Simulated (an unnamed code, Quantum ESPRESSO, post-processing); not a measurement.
# honeycomb GaP, 1 layer against a metal electrode, part 3 of 4

Aim: potential against charge for honeycomb GaP, 1 layer facing a metal electrode, and the capacitance that follows.

Quantum ESPRESSO 7.5; plane-wave DFT, PBEsol, GBRV ultrasoft pseudopotentials; geometry by the unnamed code with PAW datasets.

So far: Set-up; Relaxation with the unnamed code; Ground state: charge -0.0395 e a cell; Ground state: charge -0.0198 e.

### 5. Ground state

q2.in

```
&control
  prefix = 'q2'
  outdir = './out'
  pseudo_dir = './pseudo'
  calculation = 'scf'
  tprnfor = .true.
/
&system
  ibrav = 0
  nat = 2
  ntyp = 2
  ecutwfc = 40
  ecutrho = 200
  occupations = 'smearing'
  smearing = 'fd'
  degauss = 0.004
  assume_isolated = 'esm'
  esm_bc = 'bc3'
  tot_charge = 0.0
/
&electrons
  conv_thr = 1e-08
  mixing_beta = 0.4
  electron_maxstep = 120
  mixing_mode = 'local-TF'
  startingpot = 'file'
/
ATOMIC_SPECIES
  P   30.9738  p_pbesol_v1.5.uspp.F.UPF
  Ga  69.7230  ga_pbesol_v1.4.uspp.F.UPF
CELL_PARAMETERS angstrom
  3.89756906409474 0.00000000000000 -0.00000000000000
  -1.94878453204737 3.37539382251038 -0.00000000000000
  -0.00000000000000 -0.00000000000000 16.40000000000000
ATOMIC_POSITIONS crystal
  P   0.666666666667 0.333333333333 0.049299682991
  Ga  0.333333333333 0.666666666667 0.072651536521
K_POINTS automatic
  24 24 1 0 0 0
```

Launch:

```bash
cp -r out/q1.save out/q2.save
OMP_NUM_THREADS=1 mpirun -n 4 pw.x -nk 4 -in q2.in > q2.out
```

The program printed:

```text
[banner, memory and clock lines left out]
Program PWSCF v.7.5 starts
[...]
Message from routine setup:
[...]
number of electrons       =        24.00
     number of Kohn-Sham states=           16
     kinetic-energy cutoff     =      40.0000  Ry
     charge density cutoff     =     200.0000  Ry
[...]
number of k points=    61  Fermi-Dirac smearing, width (Ry)=  0.0040
[...]
Dense  grid:    69703 G-vectors     FFT dimensions: (  36,  36, 144)
[...]
The initial density is read from file :
[...]
negative rho (up, down):  3.194E-04 0.000E+00
     Starting wfcs are   16 randomized atomic wfcs
[...]
negative rho (up, down):  2.943E-04 0.000E+00
[...]
estimated scf accuracy    <       0.00240930 Ry
[...]
negative rho (up, down):  2.594E-04 0.000E+00
[...]
estimated scf accuracy    <       0.00120954 Ry
[...]
negative rho (up, down):  1.820E-04 0.000E+00
[...]
estimated scf accuracy    <       0.00012093 Ry
[...]
negative rho (up, down):  1.698E-04 0.000E+00
[...]
estimated scf accuracy    <       0.00007443 Ry
[...]
negative rho (up, down):  1.097E-04 0.000E+00
[...]
estimated scf accuracy    <       0.00005203 Ry
[...]
negative rho (up, down):  8.229E-05 0.000E+00
[...]
estimated scf accuracy    <       0.00001101 Ry
[...]
negative rho (up, down):  9.344E-05 0.000E+00
[...]
estimated scf accuracy    <       0.00000532 Ry
[...]
negative rho (up, down):  1.939E-04 0.000E+00
[...]
estimated scf accuracy    <       0.00000338 Ry
[...]
negative rho (up, down):  2.240E-04 0.000E+00
[...]
estimated scf accuracy    <       0.00000506 Ry
[...]
negative rho (up, down):  3.034E-04 0.000E+00
[...]
estimated scf accuracy    <       0.00000375 Ry
[...]
negative rho (up, down):  2.888E-04 0.000E+00
[...]
estimated scf accuracy    <       0.00000182 Ry
[...]
negative rho (up, down):  3.281E-04 0.000E+00
[...]
estimated scf accuracy    <       0.00000187 Ry
[...]
negative rho (up, down):  3.321E-04 0.000E+00
[...]
estimated scf accuracy    <       0.00000032 Ry
[...]
negative rho (up, down):  3.302E-04 0.000E+00
[...]
estimated scf accuracy    <       0.00000011 Ry
[...]
negative rho (up, down):  3.308E-04 0.000E+00
[...]
estimated scf accuracy    <       0.00000006 Ry
[...]
negative rho (up, down):  3.324E-04 0.000E+00
[...]
the Fermi energy is    -4.1762 ev
!    total energy              =    -430.45270305 Ry
     estimated scf accuracy    <          8.6E-09 Ry
     smearing contrib. (-TS)   =      -0.00000000 Ry
     internal energy E=F+TS    =    -430.45270305 Ry
[...]
one-electron contribution =   -4348.41068737 Ry
     hartree contribution      =    2171.40941775 Ry
     xc contribution           =     -53.76364565 Ry
     ewald contribution        =    1800.31221222 Ry
     convergence has been achieved in  16 iterations
     negative rho (up, down):  3.324E-04 0.000E+00
[...]
Total force =     0.004153     Total SCF correction =     0.000697
[...]
```

This step gave:

* Fermi energy: -4.176 eV
* vacuum line at the lower end of the cell, over the Fermi level: 4.914 eV
* slope of the potential above: -2.28e-5 eV/Å
* vacuum line at the upper end of the cell, over the Fermi level: 4.176 eV

The run needed 16 iterations to bring the estimated error under 1e-08 Ry.

The electrode's potential over the Fermi level goes from 1.679 to 4.176 eV, the far face's from 3.950 to 4.914 eV. The neutral sheet has a gap, in which the smearing places the Fermi level.

### 6. Ground state: charge 0.0198 e

q3.in, as its differences from the input of step 5:

```diff
@@ -1,3 +1,3 @@
 &control
-  prefix = 'q2'
+  prefix = 'q3'
   outdir = './out'
@@ -18,3 +18,3 @@
   esm_bc = 'bc3'
-  tot_charge = 0.0
+  tot_charge = 0.0198
 /
```

Launch:

```bash
cp -r out/q2.save out/q3.save
OMP_NUM_THREADS=1 mpirun -n 4 pw.x -nk 4 -in q3.in > q3.out
```

The program printed:

```text
[banner, memory and clock lines left out]
Program PWSCF v.7.5 starts
[...]
Message from routine setup:
[...]
number of electrons       =        23.98
     number of Kohn-Sham states=           16
     kinetic-energy cutoff     =      40.0000  Ry
     charge density cutoff     =     200.0000  Ry
[...]
number of k points=    61  Fermi-Dirac smearing, width (Ry)=  0.0040
[...]
Dense  grid:    69703 G-vectors     FFT dimensions: (  36,  36, 144)
[...]
The initial density is read from file :
[...]
negative rho (up, down):  3.322E-04 0.000E+00
     Starting wfcs are   16 randomized atomic wfcs
[...]
negative rho (up, down):  2.831E-04 0.000E+00
[...]
estimated scf accuracy    <       0.00226848 Ry
[...]
negative rho (up, down):  2.211E-04 0.000E+00
[...]
estimated scf accuracy    <       0.00115629 Ry
[...]
negative rho (up, down):  1.522E-04 0.000E+00
[...]
estimated scf accuracy    <       0.00013767 Ry
[...]
negative rho (up, down):  1.480E-04 0.000E+00
[...]
estimated scf accuracy    <       0.00007620 Ry
[...]
negative rho (up, down):  1.234E-04 0.000E+00
[...]
estimated scf accuracy    <       0.00005826 Ry
[...]
negative rho (up, down):  8.986E-05 0.000E+00
[...]
estimated scf accuracy    <       0.00001984 Ry
[...]
negative rho (up, down):  8.978E-05 0.000E+00
[...]
estimated scf accuracy    <       0.00000633 Ry
[...]
negative rho (up, down):  1.237E-04 0.000E+00
[...]
estimated scf accuracy    <       0.00000728 Ry
[...]
negative rho (up, down):  1.868E-04 0.000E+00
[...]
estimated scf accuracy    <       0.00000820 Ry
[...]
negative rho (up, down):  2.762E-04 0.000E+00
[...]
estimated scf accuracy    <       0.00000883 Ry
[...]
negative rho (up, down):  2.824E-04 0.000E+00
[...]
estimated scf accuracy    <       0.00000197 Ry
[...]
negative rho (up, down):  3.307E-04 0.000E+00
[...]
estimated scf accuracy    <       0.00000102 Ry
[...]
negative rho (up, down):  3.263E-04 0.000E+00
[...]
estimated scf accuracy    <       0.00000011 Ry
[...]
negative rho (up, down):  3.171E-04 0.000E+00
[...]
estimated scf accuracy    <       0.00000013 Ry
[...]
negative rho (up, down):  3.370E-04 0.000E+00
[...]
estimated scf accuracy    <       0.00000005 Ry
[...]
negative rho (up, down):  3.329E-04 0.000E+00
[...]
estimated scf accuracy    <       0.00000006 Ry
[...]
negative rho (up, down):  3.324E-04 0.000E+00
[...]
estimated scf accuracy    <       0.00000001 Ry
[...]
negative rho (up, down):  3.406E-04 0.000E+00
[...]
the Fermi energy is    -6.5426 ev
!    total energy              =    -430.44439211 Ry
     estimated scf accuracy    <          3.1E-09 Ry
     smearing contrib. (-TS)   =      -0.00023089 Ry
     internal energy E=F+TS    =    -430.44416122 Ry
[...]
one-electron contribution =   -4345.68856472 Ry
     hartree contribution      =    2168.68663810 Ry
     xc contribution           =     -53.75444681 Ry
     ewald contribution        =    1800.31221222 Ry
     convergence has been achieved in  18 iterations
     negative rho (up, down):  3.406E-04 0.000E+00
[...]
Total force =     0.002837     Total SCF correction =     0.000292
[...]
```

Read from the output:

```
Fermi energy                                                   : -6.543 eV
vacuum line at the lower end of the cell, over the Fermi level : 5.733 eV
slope of the potential above                                   : 0.2715 eV/Å
vacuum line at the upper end of the cell, over the Fermi level : 6.542 eV
```

The electrode's potential over the Fermi level goes from 4.176 to 6.542 eV, the far face's from 4.914 to 5.733 eV. The neutral sheet has a gap, in which the smearing places the Fermi level.

### 7. SCF with pw.x: charge 0.0395 e

q4.in, as its differences from the input of step 6:

```diff
@@ -1,3 +1,3 @@
 &control
-  prefix = 'q3'
+  prefix = 'q4'
   outdir = './out'
@@ -18,3 +18,3 @@
   esm_bc = 'bc3'
-  tot_charge = 0.0198
+  tot_charge = 0.0395
 /
```

Launch:

```bash
cp -r out/q3.save out/q4.save
OMP_NUM_THREADS=1 mpirun -n 4 pw.x -nk 4 -in q4.in > q4.out
```

The program printed:

```text
[banner, memory and clock lines left out]
Program PWSCF v.7.5 starts
[...]
Message from routine setup:
[...]
number of electrons       =        23.96
     number of Kohn-Sham states=           16
     kinetic-energy cutoff     =      40.0000  Ry
     charge density cutoff     =     200.0000  Ry
[...]
number of k points=    61  Fermi-Dirac smearing, width (Ry)=  0.0040
[...]
Dense  grid:    69703 G-vectors     FFT dimensions: (  36,  36, 144)
[...]
The initial density is read from file :
[...]
negative rho (up, down):  3.403E-04 0.000E+00
     Starting wfcs are   16 randomized atomic wfcs
[...]
negative rho (up, down):  2.853E-04 0.000E+00
[...]
estimated scf accuracy    <       0.00213017 Ry
[...]
negative rho (up, down):  2.083E-04 0.000E+00
[...]
estimated scf accuracy    <       0.00108264 Ry
[...]
negative rho (up, down):  1.411E-04 0.000E+00
[...]
estimated scf accuracy    <       0.00012965 Ry
[...]
negative rho (up, down):  1.341E-04 0.000E+00
[...]
estimated scf accuracy    <       0.00006426 Ry
[...]
negative rho (up, down):  1.031E-04 0.000E+00
[...]
estimated scf accuracy    <       0.00004304 Ry
[...]
negative rho (up, down):  8.174E-05 0.000E+00
[...]
estimated scf accuracy    <       0.00001344 Ry
[...]
negative rho (up, down):  9.382E-05 0.000E+00
[...]
estimated scf accuracy    <       0.00000473 Ry
[...]
negative rho (up, down):  2.249E-04 0.000E+00
[...]
estimated scf accuracy    <       0.00000308 Ry
[...]
negative rho (up, down):  2.289E-04 0.000E+00
[...]
estimated scf accuracy    <       0.00000442 Ry
[...]
negative rho (up, down):  3.227E-04 0.000E+00
[...]
estimated scf accuracy    <       0.00000125 Ry
[...]
negative rho (up, down):  3.012E-04 0.000E+00
[...]
estimated scf accuracy    <       0.00000339 Ry
[...]
negative rho (up, down):  3.311E-04 0.000E+00
[...]
estimated scf accuracy    <       0.00000222 Ry
[...]
negative rho (up, down):  3.434E-04 0.000E+00
[...]
estimated scf accuracy    <       0.00000006 Ry
[...]
negative rho (up, down):  3.417E-04 0.000E+00
[...]
estimated scf accuracy    <       0.00000004 Ry
[...]
negative rho (up, down):  3.457E-04 0.000E+00
[...]
estimated scf accuracy    <       0.00000002 Ry
[...]
negative rho (up, down):  3.456E-04 0.000E+00
[...]
estimated scf accuracy    <       0.00000002 Ry
[...]
negative rho (up, down):  3.461E-04 0.000E+00
[...]
estimated scf accuracy    <       0.00000001 Ry
[...]
negative rho (up, down):  3.474E-04 0.000E+00
[...]
the Fermi energy is    -8.1323 ev
!    total energy              =    -430.43376722 Ry
     estimated scf accuracy    <          1.6E-10 Ry
     smearing contrib. (-TS)   =      -0.00035899 Ry
     internal energy E=F+TS    =    -430.43340823 Ry
[...]
one-electron contribution =   -4342.95770554 Ry
     hartree contribution      =    2165.95716019 Ry
     xc contribution           =     -53.74507509 Ry
     ewald contribution        =    1800.31221222 Ry
     convergence has been achieved in  18 iterations
     negative rho (up, down):  3.474E-04 0.000E+00
[...]
Total force =     0.002047     Total SCF correction =     0.000135
[...]
```

Read from the output:

| Property | Result |
| --- | --- |
| Fermi energy | -8.132 eV |
| vacuum line at the lower end of the cell, over the Fermi level | 5.767 eV |
| slope of the potential above | 0.5416 eV/Å |
| vacuum line at the upper end of the cell, over the Fermi level | 8.132 eV |

The electrode's potential over the Fermi level goes from 6.542 to 8.132 eV, the far face's from 5.733 to 5.767 eV.

### 8. SCF with pw.x: charge 0.079 e

q5.in, as its differences from the input of step 7:

```diff
@@ -1,3 +1,3 @@
 &control
-  prefix = 'q4'
+  prefix = 'q5'
   outdir = './out'
@@ -18,3 +18,3 @@
   esm_bc = 'bc3'
-  tot_charge = 0.0395
+  tot_charge = 0.079
 /
```

Launch:

```bash
cp -r out/q4.save out/q5.save
OMP_NUM_THREADS=1 mpirun -n 4 pw.x -nk 4 -in q5.in > q5.out
```

The program printed:

```text
[banner, memory and clock lines left out]
Program PWSCF v.7.5 starts
[...]
Message from routine setup:
[...]
number of electrons       =        23.92
     number of Kohn-Sham states=           16
     kinetic-energy cutoff     =      40.0000  Ry
     charge density cutoff     =     200.0000  Ry
[...]
number of k points=    61  Fermi-Dirac smearing, width (Ry)=  0.0040
[...]
Dense  grid:    69703 G-vectors     FFT dimensions: (  36,  36, 144)
[...]
The initial density is read from file :
[...]
negative rho (up, down):  3.468E-04 0.000E+00
     Starting wfcs are   16 randomized atomic wfcs
[...]
negative rho (up, down):  2.427E-04 0.000E+00
[...]
estimated scf accuracy    <       0.00765915 Ry
[...]
negative rho (up, down):  2.877E-04 0.000E+00
[...]
estimated scf accuracy    <       0.00412436 Ry
[...]
negative rho (up, down):  2.511E-04 0.000E+00
[...]
estimated scf accuracy    <       0.00056307 Ry
[...]
negative rho (up, down):  2.213E-04 0.000E+00
[...]
estimated scf accuracy    <       0.00019653 Ry
[...]
negative rho (up, down):  4.199E-05 0.000E+00
[...]
estimated scf accuracy    <       0.00015159 Ry
[...]
negative rho (up, down):  4.495E-05 0.000E+00
[...]
estimated scf accuracy    <       0.00029620 Ry
[...]
negative rho (up, down):  4.460E-05 0.000E+00
[...]
estimated scf accuracy    <       0.00011251 Ry
[...]
negative rho (up, down):  5.479E-05 0.000E+00
[...]
estimated scf accuracy    <       0.00021066 Ry
[...]
negative rho (up, down):  3.176E-04 0.000E+00
[...]
estimated scf accuracy    <       0.00007113 Ry
[...]
negative rho (up, down):  3.255E-04 0.000E+00
[...]
estimated scf accuracy    <       0.00002244 Ry
[...]
negative rho (up, down):  2.761E-04 0.000E+00
[...]
estimated scf accuracy    <       0.00001550 Ry
[...]
negative rho (up, down):  3.074E-04 0.000E+00
[...]
estimated scf accuracy    <       0.00001766 Ry
[...]
negative rho (up, down):  3.387E-04 0.000E+00
[...]
estimated scf accuracy    <       0.00001492 Ry
[...]
negative rho (up, down):  3.612E-04 0.000E+00
[...]
estimated scf accuracy    <       0.00000061 Ry
[...]
negative rho (up, down):  3.552E-04 0.000E+00
[...]
estimated scf accuracy    <       0.00000009 Ry
[...]
negative rho (up, down):  3.503E-04 0.000E+00
[...]
estimated scf accuracy    <       0.00000040 Ry
[...]
negative rho (up, down):  3.562E-04 0.000E+00
[...]
estimated scf accuracy    <       0.00000039 Ry
[...]
negative rho (up, down):  3.562E-04 0.000E+00
[...]
estimated scf accuracy    <       0.00000001 Ry
[...]
negative rho (up, down):  3.584E-04 0.000E+00
[...]
the Fermi energy is   -11.3139 ev
!    total energy              =    -430.40554156 Ry
     estimated scf accuracy    <          1.4E-09 Ry
     smearing contrib. (-TS)   =      -0.00053242 Ry
     internal energy E=F+TS    =    -430.40500914 Ry
[...]
one-electron contribution =   -4337.43230049 Ry
     hartree contribution      =    2160.44091157 Ry
     xc contribution           =     -53.72583243 Ry
     ewald contribution        =    1800.31221222 Ry
     convergence has been achieved in  19 iterations
     negative rho (up, down):  3.584E-04 0.000E+00
[...]
Total force =     0.000924     Total SCF correction =     0.000447
[...]
```

Numbers from this step:

| Property | Result |
| --- | --- |
| Fermi energy | -11.31 eV |
| vacuum line at the lower end of the cell, over the Fermi level | 5.801 eV |
| slope of the potential above | 1.083 eV/Å |
| vacuum line at the upper end of the cell, over the Fermi level | 11.31 eV |

The electrode's potential over the Fermi level goes from 8.132 to 11.312 eV, the far face's from 5.767 to 5.801 eV.

Gauss's law asks for a slope of 180.95 q/A = 1.087 eV/Å in the gap; the run gives 1.083.

Each curve counts from the Fermi level of its own run.

The runs together. Table of potential energy by z:

```
z (Å)  potential at -0.0198 e (eV)  potential at 0 e (eV)  potential at 0.0198 e (eV)  potential at 0.0395 e (eV)  potential at 0.079 e (eV)
   -8                         3.95                   4.91                        5.73                        5.77                       5.80
   -7                         3.95                   4.91                        5.73                        5.77                       5.80
   -6                         3.95                   4.91                        5.73                        5.77                       5.80
   -5                         3.95                   4.91                        5.73                        5.77                       5.80
   -4                         3.95                   4.91                        5.73                        5.77                       5.80
   -3                         3.95                   4.91                        5.73                        5.77                       5.80
   -2                         3.93                   4.90                        5.72                        5.75                       5.79
   -1                         3.69                   4.65                        5.47                        5.50                       5.53
    0                       -0.393                  0.562                        1.38                        1.41                       1.43
    1                        -17.3                  -16.3                       -15.5                       -15.5                      -15.4
    2                       -0.848                  0.122                       0.955                        1.01                       1.09
    3                         2.79                   3.90                        4.88                        5.08                       5.48
    4                         2.80                   4.16                        5.38                        5.84                       6.74
    5                         2.55                   4.17                        5.67                        6.39                       7.84
    6                         2.28                   4.18                        5.94                        6.94                       8.92
    7                         2.01                   4.18                        6.22                        7.48                       10.0
    8                         1.73                   4.18                        6.49                        8.02                       11.1
```

### 9. Potential against charge, and the capacitance

The electrode's potential less the Fermi level by charge of the slab:

```
charge of the slab (1e13 e/cm²)  electrode's potential less the Fermi level (eV)
                          -1.51                                             1.68
                           0.00                                             4.18
                           1.51                                             6.54
                           3.00                                             8.13
                           6.00                                             11.3
```

Slopes between neighbouring charges; a slope that includes zero charge spans the gap. Table of differential capacitance by charge of the slab:

```
charge of the slab (1e13 e/cm²)  differential capacitance (μF/cm²)
                          -0.75                              0.966
                           0.75                               1.02
                           2.25                               1.51
                           4.50                               1.51
```

[end of part 3 of 4]

[Logs are printed without paths, hosts, clocks, repeated set-up lines and the standing remarks that a program may print on its own settings, such as how far it seeks lower states.]

[Hosts, paths, dates, database ids (printed as entryN), source tags and the programs' standing remarks are cut or masked in the printed files.]

[Maps of the electrostatic potential energy from the unnamed code leave out the sawtooth potential of an applied field or a dipole correction, so their vacuum need not be flat; planar profiles and work functions include it.]
